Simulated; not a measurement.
**Simulated STM of Pt(531)**

Wanted: filled- and empty-state images of Pt(531).

Method: plane-wave DFT, PBE, built-in PAW, in the first sound run; inputs show where later runs differ.

**1. Starting point**

The cell holds 11 atoms: 11 Pt. Cell: a = 4.801 Å, b = 4.801 Å, c = 23.626 Å, α = 90.0°, β = 90.0°, γ = 99.6°. Vacuum lies along c.

**2. Relaxation**

The structure is relaxed first, because levels and dipoles at a surface follow the positions of the outer atoms.

The input, input.yaml:

```yaml
crystal:
  lattice:
    - [4.8009999, 0.0, 0.0]
    - [-0.80016665, 4.73384974, 0.0]
    - [0.0, 0.0, 23.6260093571]
  atoms:
    - { symbol: Pt, position: [0.77142857, 0.62857143, 0.3597729888] }
    - { symbol: Pt, position: [0.02857143, 0.17142857, 0.387818391] }
    - { symbol: Pt, position: [0.28571429, 0.71428571, 0.4158637933] }
    - { symbol: Pt, position: [0.54285714, 0.25714286, 0.4439091955] }
    - { symbol: Pt, position: [0.8, 0.8, 0.4719545978] }
    - { symbol: Pt, position: [0.05714286, 0.34285714, 0.5] }
    - { symbol: Pt, position: [0.31428571, 0.88571429, 0.5280454022] }
    - { symbol: Pt, position: [0.57142857, 0.42857143, 0.5560908045] }
    - { symbol: Pt, position: [0.82857143, 0.97142857, 0.5841362067] }
    - { symbol: Pt, position: [0.08571429, 0.51428571, 0.612181609] }
    - { symbol: Pt, position: [0.34285714, 0.05714286, 0.6402270112] }
kpoints:
  mp_grid: { grid: [6, 6, 1] }
hamiltonian:
  xc: pbe
scf:
  occupations: { method: fermi_dirac, width: 0.1 }
  convergence: { dr2_threshold: 1.0e-08 }
efield:
  axis: 3
  dipole_correction: true
  ramp_position: 0.97
  ramp_width: 0.06
relax:
  f_tol: 0.015
  max_steps: 90
  constraints: [{ sites: [0, 1, 2] }]
output:
  write_potential: true
  write_density: true
  volumetric_format: npy
```

Launch:

```
$ dft run input.yaml --threads 4 --pin off --max-ram 6144MiB --backend cpu --events-out ev --progress --plain --runs-dir out
```

Numbers of over 12 decimals in the logs are rounded to 6 here.

Output:

```text
Engine: dft, aarch64-unknown-linux-gnu
Pseudopotentials: kind: paw
Pseudopotential: Pt, paw, valence charge 18, recommended cutoff 420 eV (normal), Pt.paw
Functional definition: PBE
  parameter kappa = 0.804
  parameter beta = 0.066725
  exchange = pbe_x(kappa = kappa, mu = beta*pi^2/3)
  correlation = pbe_c(beta = beta)
Crystal: 11 atoms, lattice volume = 536.953 Å³
Basis set: ecut = 420 eV, 10441 PW (Γ), exchange–correlation on 72×72×320 points (8 copies of the dense FFT grid, shifted against one another)
Bands: 119, of which v1, the nominal top of the filled ones, is band 99 counted from 1 (98 counted from 0)
Symmetry: 1 space group operations
k-points: 20 of 36 (time reversal used)
Non-local potential: Pt, projectors of the file, l = 0: 3, l = 1: 2, l = 2: 2, l = 3: 1
PAW form: soft (Blöchl's): semilocal exchange-correlation on the pseudo side does not see the compensation charge
PAW one-centre angular grid: Pt, 590 points (default); XC on 64 Gauss nodes
Initial density: superposition of atomic densities (neutral atoms: chi_scale 0, normalization atom), corrected by the library's trained network
Initial wavefunctions: pseudopotential atomic-orbital guess
Functional: x = pbe(κ = 0.804, μ = 0.219515), c = pbe(β = 0.066725)
SCF iter   1: F=—  HF=-137747.864681 eV  |F-HF|=—  |Δ(HF+E_count)|=         —  Δρ=7.83e-3  dr2=1.71e0  ethr=1.77e-3  p=-0.000 e·Å  D=-2.28e-10 V/Å  ΔV_dip=0.00 eV  dr2_dipole=6.39e-10  V_vac-E_F(+/−)=4.95/4.95 eV  ⟨swp⟩=7.8  Hψ=10217  notcnv=0  defer=78
efield: sawtooth ramp at fractional position 0.9700 (set: `efield.ramp_position`, or a place that a band, a saddle search or an elastic batch's reference lends), width 0.0600; the density the first Hamiltonian is built on has a dipole p = -0.000 e·Å; the dipole correction subtracts the counter field D = -2.28e-10 V/Å, which shifts the + side's vacuum level by +0.00 eV against the − side's; the planar-averaged density in the ramp window peaks in size at 3.5e-6 e/Å³
preconditioner: auto → LDOS  [metal: Δε(μ)=0.001 eV  Ē_g=6.786 eV  σ=0.100 eV  W_gap=0.00  n_scr=116 (ndim 8)  ℏωp=16.8 eV  f_vac=0.616  D(μ)=19.48/eV (n_scr^D=138)  β→1.0]
SCF iter   2: F=—  HF=-137747.819109 eV  |F-HF|=—  |Δ(HF+E_count)|=   4.56e-2  Δρ=4.60e-3  dr2=1.39e-1  ethr=8.61e-4  p=-0.000 e·Å  D=-2.51e-5 V/Å  ΔV_dip=0.00 eV  dr2_dipole=2.59e-7  V_vac-E_F(+/−)=5.31/5.31 eV  ⟨swp⟩=2.0  Hψ=2906  notcnv=0  defer=143
SCF iter   3: F=—  HF=-137747.805257 eV  |F-HF|=—  |Δ(HF+E_count)|=   1.39e-2  Δρ=1.71e-3  dr2=8.87e-2  ethr=7.02e-5  p=0.000 e·Å  D=2.41e-5 V/Å  ΔV_dip=-0.00 eV  dr2_dipole=1.90e-7  V_vac-E_F(+/−)=5.26/5.26 eV  ⟨swp⟩=2.0  Hψ=3671  notcnv=0  defer=143
SCF iter   4: F=—  HF=-137747.798909 eV  |F-HF|=—  |Δ(HF+E_count)|=   6.35e-3  Δρ=6.11e-4  dr2=2.63e-3  ethr=4.48e-5  p=-0.000 e·Å  D=-5.94e-6 V/Å  ΔV_dip=0.00 eV  dr2_dipole=1.58e-9  V_vac-E_F(+/−)=5.32/5.32 eV  ⟨swp⟩=2.1  Hψ=3221  notcnv=0  defer=143
SCF iter   5: F=—  HF=-137747.798959 eV  |F-HF|=—  |Δ(HF+E_count)|=   5.09e-5  Δρ=2.20e-4  dr2=6.67e-4  ethr=1.33e-6  p=0.000 e·Å  D=2.43e-6 V/Å  ΔV_dip=-0.00 eV  dr2_dipole=3.55e-9  V_vac-E_F(+/−)=5.32/5.32 eV  ⟨swp⟩=3.1  Hψ=3819  notcnv=0  defer=143
SCF iter   6: F=—  HF=-137747.798973 eV  |F-HF|=—  |Δ(HF+E_count)|=   1.32e-5  Δρ=1.01e-4  dr2=1.18e-4  ethr=3.37e-7  p=-0.000 e·Å  D=-3.19e-7 V/Å  ΔV_dip=0.00 eV  dr2_dipole=4.01e-11  V_vac-E_F(+/−)=5.32/5.32 eV  ⟨swp⟩=2.5  Hψ=3356  notcnv=0  defer=143
SCF iter   7: F=—  HF=-137747.798972 eV  |F-HF|=—  |Δ(HF+E_count)|=   9.85e-7  Δρ=4.90e-5  dr2=2.68e-5  ethr=5.96e-8  p=-0.000 e·Å  D=-5.23e-7 V/Å  ΔV_dip=0.00 eV  dr2_dipole=1.61e-10  V_vac-E_F(+/−)=5.32/5.32 eV  ⟨swp⟩=2.3  Hψ=3364  notcnv=0  defer=143
SCF iter   8: F=—  HF=-137747.798984 eV  |F-HF|=—  |Δ(HF+E_count)|=   1.21e-5  Δρ=1.94e-5  dr2=3.87e-6  ethr=1.35e-8  p=-0.000 e·Å  D=-2.65e-7 V/Å  ΔV_dip=0.00 eV  dr2_dipole=1.81e-11  V_vac-E_F(+/−)=5.32/5.32 eV  ⟨swp⟩=2.0  Hψ=3273  notcnv=0  defer=143
SCF iter   9: F=—  HF=-137747.799517 eV  |F-HF|=—  |Δ(HF+E_count)|=   5.33e-4  Δρ=6.42e-6  dr2=3.88e-7  ethr=1.96e-9  p=-0.000 e·Å  D=-1.31e-7 V/Å  ΔV_dip=0.00 eV  dr2_dipole=2.62e-11  V_vac-E_F(+/−)=5.32/5.32 eV  ⟨swp⟩=2.0  Hψ=3476  notcnv=0  defer=142
SCF iter  10: F=—  HF=-137747.799517 eV  |F-HF|=—  |Δ(HF+E_count)|=   3.51e-7  Δρ=2.81e-6  dr2=8.38e-8  ethr=1.96e-10  p=-0.000 e·Å  D=-7.67e-8 V/Å  ΔV_dip=0.00 eV  dr2_dipole=1.78e-12  V_vac-E_F(+/−)=5.32/5.32 eV  ⟨swp⟩=2.0  Hψ=3251  notcnv=0  defer=142
SCF iter  11: F=—  HF=-137747.799517 eV  |F-HF|=—  |Δ(HF+E_count)|=   5.17e-8  Δρ=1.33e-6  dr2=2.10e-8  ethr=4.23e-11  p=-0.000 e·Å  D=-5.51e-9 V/Å  ΔV_dip=0.00 eV  dr2_dipole=1.72e-14  V_vac-E_F(+/−)=5.32/5.32 eV  ⟨swp⟩=2.0  Hψ=3248  notcnv=0  defer=142
SCF iter  12: F=-137747.799517 eV  HF=-137747.799517 eV  |F-HF|=1.31e-8  |Δ(HF+E_count)|=   1.33e-8  Δρ=6.36e-7  dr2=4.18e-9  ethr=5.05e-12  p=-0.000 e·Å  D=-1.32e-8 V/Å  ΔV_dip=0.00 eV  dr2_dipole=1.97e-14  V_vac-E_F(+/−)=5.32/5.32 eV  ⟨swp⟩=9.0  Hψ=15661  notcnv=0
SCF 1 converged in 12 iterations: F = -137747.799517 eV  dr2 = 4.18e-9
  greatest PAW one-centre occupation: 1.000 electrons in one spin orbital (limit 2), on the Pt atom at site 4 (counted from 0), in its partial waves of l = 0
relax step   1: F+E_penalty+E_count = -137747.79951731 eV  Δ(F+E_penalty+E_count) = +0.000e0 eV  max|allowed force component| = 1.122e0 eV/Å  Δτ_max = 0.0000 Å  (12 SCF iters, accepted)
Initial density: handed on by an earlier stage of this run
Initial wavefunctions: those handed on with the density
iter 1 solved again at ethr=1.38e-3 eV; its pass at ethr=3.10e-3 eV (dr2=2.73e0 eV) is discarded
SCF iter   1: F=—  HF=-137748.160919 eV  |F-HF|=—  |Δ(HF+E_count)|=         —  Δρ=1.36e-2  dr2=2.43e0  ethr=1.38e-3  p=-0.000 e·Å  D=-3.92e-7 V/Å  ΔV_dip=0.00 eV  dr2_dipole=4.27e-1  V_vac-E_F(+/−)=5.30/5.30 eV  ⟨swp⟩=1.1  Hψ=8092  notcnv=0  defer=137
efield: sawtooth ramp at fractional position 0.9700 (set: `efield.ramp_position`, or a place that a band, a saddle search or an elastic batch's reference lends), width 0.0600; the density the first Hamiltonian is built on has a dipole p = -0.000 e·Å; the dipole correction subtracts the counter field D = -3.92e-7 V/Å, which shifts the + side's vacuum level by +0.00 eV against the − side's; the planar-averaged density in the ramp window peaks in size at 1.4e-6 e/Å³
preconditioner: auto → LDOS  [metal: Δε(μ)=0.001 eV  Ē_g=6.876 eV  σ=0.100 eV  W_gap=0.00  n_scr=116 (ndim 8)  ℏωp=16.8 eV  f_vac=0.616  D(μ)=19.61/eV (n_scr^D=138)  β→1.0]
[...]
SCF iter  10: F=—  HF=-137748.083760 eV  |F-HF|=—  |Δ(HF+E_count)|=   1.01e-7  Δρ=1.52e-6  dr2=2.79e-8  ethr=8.16e-11  p=-0.007 e·Å  D=-2.42e-3 V/Å  ΔV_dip=0.06 eV  dr2_dipole=4.44e-10  V_vac-E_F(+/−)=5.39/5.34 eV  ⟨swp⟩=2.0  Hψ=3290  notcnv=0  defer=140
SCF iter  11: F=-137748.083760 eV  HF=-137748.083760 eV  |F-HF|=1.02e-8  |Δ(HF+E_count)|=   2.59e-8  Δρ=5.90e-7  dr2=3.56e-9  ethr=5.05e-12  p=-0.007 e·Å  D=-2.42e-3 V/Å  ΔV_dip=0.06 eV  dr2_dipole=2.12e-10  V_vac-E_F(+/−)=5.39/5.34 eV  ⟨swp⟩=9.7  Hψ=16204  notcnv=0
SCF 3 converged in 11 iterations: F = -137748.083760 eV  dr2 = 3.56e-9
relax step   3: F+E_penalty+E_count = -137748.08376047 eV  Δ(F+E_penalty+E_count) = -4.321e-2 eV  max|allowed force component| = 1.299e-1 eV/Å  Δτ_max = 0.0634 Å  (11 SCF iters, accepted)
[...]
relax step   4: F+E_penalty+E_count = -137748.08688900 eV  Δ(F+E_penalty+E_count) = -3.129e-3 eV  max|allowed force component| = 2.995e-2 eV/Å  Δτ_max = 0.0322 Å  (9 SCF iters, accepted)
SCF iter   1: F=—  HF=-137748.086907 eV  |F-HF|=—  |Δ(HF+E_count)|=         —  Δρ=6.56e-4  dr2=1.92e-3  ethr=4.68e-6  p=-0.008 e·Å  D=-2.58e-3 V/Å  ΔV_dip=0.06 eV  dr2_dipole=2.18e-4  V_vac-E_F(+/−)=5.40/5.34 eV  ⟨swp⟩=2.3  Hψ=4405  notcnv=0  defer=140
efield: sawtooth ramp at fractional position 0.9700 (set: `efield.ramp_position`, or a place that a band, a saddle search or an elastic batch's reference lends), width 0.0600; the density the first Hamiltonian is built on has a dipole p = -0.008 e·Å; the dipole correction subtracts the counter field D = -2.58e-3 V/Å, which shifts the + side's vacuum level by +0.06 eV against the − side's; the planar-averaged density in the ramp window peaks in size at 1.0e-6 e/Å³
preconditioner: auto → LDOS  [metal: Δε(μ)=0.004 eV  Ē_g=6.866 eV  σ=0.100 eV  W_gap=0.01  n_scr=116 (ndim 8)  ℏωp=16.8 eV  f_vac=0.615  D(μ)=19.52/eV (n_scr^D=138)  β→1.0]
SCF iter   2: F=—  HF=-137748.086724 eV  |F-HF|=—  |Δ(HF+E_count)|=   1.83e-4  Δρ=2.48e-4  dr2=3.99e-4  ethr=9.69e-7  p=-0.008 e·Å  D=-2.67e-3 V/Å  ΔV_dip=0.06 eV  dr2_dipole=3.84e-6  V_vac-E_F(+/−)=5.40/5.34 eV  ⟨swp⟩=2.0  Hψ=4289  notcnv=0  defer=140
SCF iter   3: F=—  HF=-137748.086623 eV  |F-HF|=—  |Δ(HF+E_count)|=   1.01e-4  Δρ=9.16e-5  dr2=1.44e-4  ethr=2.02e-7  p=-0.008 e·Å  D=-2.68e-3 V/Å  ΔV_dip=0.06 eV  dr2_dipole=1.37e-5  V_vac-E_F(+/−)=5.40/5.34 eV  ⟨swp⟩=2.1  Hψ=3820  notcnv=0  defer=140
SCF iter   4: F=—  HF=-137748.086613 eV  |F-HF|=—  |Δ(HF+E_count)|=   9.86e-6  Δρ=4.70e-5  dr2=2.72e-5  ethr=7.25e-8  p=-0.008 e·Å  D=-2.67e-3 V/Å  ΔV_dip=0.06 eV  dr2_dipole=2.35e-6  V_vac-E_F(+/−)=5.40/5.34 eV  ⟨swp⟩=2.0  Hψ=3386  notcnv=0  defer=140
SCF iter   5: F=—  HF=-137748.086626 eV  |F-HF|=—  |Δ(HF+E_count)|=   1.31e-5  Δρ=1.76e-5  dr2=6.09e-6  ethr=1.37e-8  p=-0.008 e·Å  D=-2.68e-3 V/Å  ΔV_dip=0.06 eV  dr2_dipole=2.36e-7  V_vac-E_F(+/−)=5.40/5.34 eV  ⟨swp⟩=2.4  Hψ=3809  notcnv=0  defer=140
SCF iter   6: F=—  HF=-137748.087152 eV  |F-HF|=—  |Δ(HF+E_count)|=   5.26e-4  Δρ=7.46e-6  dr2=5.14e-7  ethr=3.08e-9  p=-0.008 e·Å  D=-2.68e-3 V/Å  ΔV_dip=0.06 eV  dr2_dipole=2.60e-9  V_vac-E_F(+/−)=5.40/5.34 eV  ⟨swp⟩=2.2  Hψ=3386  notcnv=0  defer=140
SCF iter   7: F=—  HF=-137748.087152 eV  |F-HF|=—  |Δ(HF+E_count)|=   1.81e-7  Δρ=2.92e-6  dr2=1.20e-7  ethr=2.60e-10  p=-0.008 e·Å  D=-2.69e-3 V/Å  ΔV_dip=0.06 eV  dr2_dipole=5.37e-9  V_vac-E_F(+/−)=5.40/5.34 eV  ⟨swp⟩=2.2  Hψ=3296  notcnv=0  defer=140
SCF iter   8: F=—  HF=-137748.087152 eV  |F-HF|=—  |Δ(HF+E_count)|=   6.64e-8  Δρ=1.33e-6  dr2=2.10e-8  ethr=6.07e-11  p=-0.008 e·Å  D=-2.69e-3 V/Å  ΔV_dip=0.06 eV  dr2_dipole=1.02e-9  V_vac-E_F(+/−)=5.40/5.34 eV  ⟨swp⟩=2.2  Hψ=3306  notcnv=0  defer=140
SCF iter   9: F=-137748.087152 eV  HF=-137748.087152 eV  |F-HF|=6.72e-9  |Δ(HF+E_count)|=   2.47e-8  Δρ=5.50e-7  dr2=3.95e-9  ethr=5.05e-12  p=-0.008 e·Å  D=-2.69e-3 V/Å  ΔV_dip=0.06 eV  dr2_dipole=4.35e-11  V_vac-E_F(+/−)=5.40/5.34 eV  ⟨swp⟩=9.0  Hψ=15296  notcnv=0
SCF 5 converged in 9 iterations: F = -137748.087152 eV  dr2 = 3.95e-9
relax step   5: F+E_penalty+E_count = -137748.08715244 eV  Δ(F+E_penalty+E_count) = -2.634e-4 eV  max|allowed force component| = 7.319e-3 eV/Å  Δτ_max = 0.0141 Å  (9 SCF iters, accepted)
NSCF: frozen V_eff on 20 k-points
the band table was solved once a step of the walk had ended and its energy, with any forces and stress, was formed, with the checks that follow a solve (13048 applications of the Hamiltonian). They found nothing against the state; the energy, forces and stress were not computed again (output.eigenvalues in the input reference)
SCF converged after 9 iterations
Free energy (F): -137748.087152 eV
Harris-Foulkes:  -137748.087152 eV  (|F-HF|=6.72e-9)
Internal energy: -137747.451780 eV  (E = F + TS)
E sigma→0 (E₀):  -137747.769466 eV
Entropy (-TS):   -0.635373 eV (-57.761 meV/atom)
Fermi energy:    3.449255 eV
Dipole field:    D = -0.002693 V/Å  (p = -0.007991 e·Å, saw-weighted, corrected)
Work function:   Φ+ = 5.4043 eV   Φ− = 5.3407 eV
Levels:          The Fermi level and band energies are counted from a zero that moves with the ramp; work functions are not
--- Per-component energies (eV) ---
  E_band       = -5262.548403
  E_kinetic    = 7000.406381
  E_local      = -304667.659991  (includes V_loc(G=0)·N_el)
  E_nonlocal   = 2203.289708
  E_hartree    = 148346.678599
  E_xc         = -2868.681961
  E_vxc        = -3315.849568  (∫ρ·V_xc dr)
  E_paw        = -103995.376896  (= ΣΔE_a)
  E_vpaw       = -3176.123729  (= ΣTr[D̂ρ^β])
  E_aug_tail   = 0.002186  (compensation charges beyond the density's cutoff)
  E_efield     = 0.000011  (sawtooth field / dipole correction)
  E_vefield    = 0.021320  (∫n·V_field dr)
  E_ewald      = 116233.890184
  E_smearing   = -0.635373  (= −TS)
  E_closure    = -0.000000  (closes the sum)
  Σ components = -137748.087152   (vs F -137748.087152, Δ=0.00e0)
--- Forces (eV/Å), atoms counted from 1 ---
  atom   1  Pt     0.30743367     0.20499401     0.82518499
  atom   2  Pt    -0.19108920    -0.21644942    -0.05976277
  atom   3  Pt    -0.11483175     0.00997290    -0.76807673
  atom   4  Pt     0.00189207     0.00016256     0.00115146
  atom   5  Pt     0.00090561     0.00244412     0.00324644
  atom   6  Pt     0.00217411    -0.00383759     0.00360365
  atom   7  Pt    -0.00731947     0.00298095    -0.00121076
  atom   8  Pt    -0.00058612     0.00589907    -0.00246894
  atom   9  Pt    -0.00035157    -0.00399682    -0.00515358
  atom  10  Pt     0.00169758    -0.00247693     0.00048220
  atom  11  Pt     0.00008401     0.00029611     0.00300117
  max |Σ_I F_I| component: 1.10e-5 eV/Å
--- Band table (eV; the first three rows and the last of 20) ---
  k-point 0: bands = [... 95 lower, 3.1198, 3.2625, 3.2737, 3.3206, 3.4187, 3.5891, 3.6245, 4.6502, ... 16 higher]
  k-point 1: bands = [... 95 lower, 3.1657, 3.1700, 3.2655, 3.3921, 3.4287, 3.5605, 3.6798, 3.8942, ... 16 higher]
  k-point 2: bands = [... 95 lower, 3.1293, 3.1978, 3.2957, 3.3457, 3.4714, 3.5683, 3.6900, 3.8662, ... 16 higher]
  k-point 19: bands = [... 95 lower, 3.2987, 3.3797, 3.4514, 3.5386, 3.6916, 3.7594, 3.8423, 3.9512, ... 16 higher]
--- Relaxed structure (5 steps of the walk, 5 accepted, 0 SCFs on fresh bases) ---
  F+E_penalty+E_count = -137748.08715244 eV   max|allowed force component| = 7.319e-3 eV/Å
  atoms:
    - { symbol: Pt, position: [0.77142857, 0.62857143, 0.359773] }
    - { symbol: Pt, position: [0.02857143, 0.17142857, 0.387818] }
    - { symbol: Pt, position: [0.28571429, 0.71428571, 0.415864] }
    - { symbol: Pt, position: [0.540443, 0.256233, 0.440250] }
    - { symbol: Pt, position: [0.794564, 0.798914, 0.473587] }
    - { symbol: Pt, position: [0.049573, 0.341994, 0.502640] }
    - { symbol: Pt, position: [0.312055, 0.895989, 0.528488] }
    - { symbol: Pt, position: [0.568448, 0.445973, 0.561966] }
    - { symbol: Pt, position: [0.808900, 0.978963, 0.595062] }
    - { symbol: Pt, position: [0.076993, 0.526665, 0.615553] }
    - { symbol: Pt, position: [0.320460, 0.062551, 0.637595] }
```

Run time: 3.3 min. Hardware: 4 threads of Arm Neoverse V1, shared host; peak memory 1.9 GiB.

Step by step:

```csv
step,energy less that of the first step (eV),largest force component (eV/Å)
1,0.0000,1.1224
2,-0.2410,0.6883
3,-0.2842,0.1299
4,-0.2874,0.0300
5,-0.2876,0.0073
```

The atoms that moved most (Å):

```csv
atom,dx,dy,dz,length
Pt9,-0.100,0.036,0.258,0.279
Pt8,-0.028,0.082,0.139,0.164
Pt11,-0.112,0.026,-0.062,0.131
Pt10,-0.052,0.059,0.080,0.112
Pt4,-0.011,-0.004,-0.086,0.087
Pt6,-0.036,-0.004,0.062,0.072
Pt7,-0.019,0.049,0.010,0.053
Pt5,-0.025,-0.005,0.039,0.046
```

This step gave:

```yaml
energy_at_zero_smearing: -137747.7695 eV
work_function_upper_face: 5.404 eV
work_function_lower_face: 5.341 eV
dipole_along_the_normal: -0.007991 e·Å
step_between_the_vacuum_levels: 0.06362 eV
```

The relaxation took 5 steps and lowered the energy by 0.29 eV; the largest force on the free atoms ends at 0.0073 eV/Å.

The work function of the upper face is 5.40 eV.

(Part 1 of 3 ends here.)

[Logs are printed without paths, hosts, clocks, repeated set-up lines and the standing remarks that a program may print on its own settings, such as how far it seeks lower states.]

[Hosts, paths, dates, database ids (printed as entryN), source tags and the programs' standing remarks are cut or masked in the printed files.]
